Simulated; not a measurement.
## 1T-CrTe2 bilayer (AA) in a perpendicular field

The cell holds 6 atoms: 4 Te and 2 Cr. Cell: a = 3.705 Å, b = 3.705 Å, c = 27.232 Å, α = 90.0°, β = 90.0°, γ = 120.0°. Regions: layer 1: 1T-CrTe2, 3 atoms (2 Te and 1 Cr); layer 2: 1T-CrTe2, 3 atoms (2 Te and 1 Cr). Vacuum lies along c.

```xyz
6
Lattice="3.7054 0.0000 0.0000 -1.8527 3.2090 0.0000 0.0000 0.0000 27.2325" Properties=species:S:1:pos:R:3
Te    1.8527    1.0697    9.0000
Cr    0.0000    0.0000   10.6166
Te    0.0000    2.1393   12.2062
Te    1.8527    1.0697   15.0263
Cr    0.0000    0.0000   16.6159
Te    0.0000    2.1393   18.2325
```

- method: plane-wave DFT, PBE-D3(BJ), built-in PAW (and 2 further levels or steps)
- program: unnamed code
- settings of one run: cutoff 420 eV, 18×18×1 k-mesh, smearing width 0.05 eV, collinear spin, 2 layers, stack 1T-CrTe2 bilayer (AA), PAW set soft 2, starting moments -0.12 2.61 -0.13 -0.13 2.61 -0.12 μB
- cost: 11 runs, 23 min in all on 4 threads of Arm Neoverse V1, shared host (the runs of this entry)
- notes: The run is spin-polarised, with a total moment of 4.85 μB a cell (absolute 6.54). The program’s warnings: stability check not made and xc potential rough in thin density. Spin-orbit coupling is left out, which matters for the bands of elements this heavy.
- gap without field: none
- work function, upper face: 4.98 eV
- equivalent conductor thickness, atoms held: 11.9 Å
- equivalent conductor thickness, atoms relaxed: 11.9 Å

The induced dipole equals that of a perfect conductor 11.94 Å thick, while the outer atoms lie 9.23 Å apart. There is no gap over 0.03 eV, with or without the field. For an open d or f shell that can be the fault of a semilocal functional without a Hubbard term.

[Logs are printed without paths, hosts, clocks, repeated set-up lines and the standing remarks that a program may print on its own settings, such as how far it seeks lower states.]

[Hosts, paths, dates, database ids (printed as entryN), source tags and the programs' standing remarks are cut or masked in the printed files.]

[Maps of the electrostatic potential energy from the program leave out the sawtooth potential of an applied field or a dipole correction, so their vacuum need not be flat; planar profiles and work functions include it.]
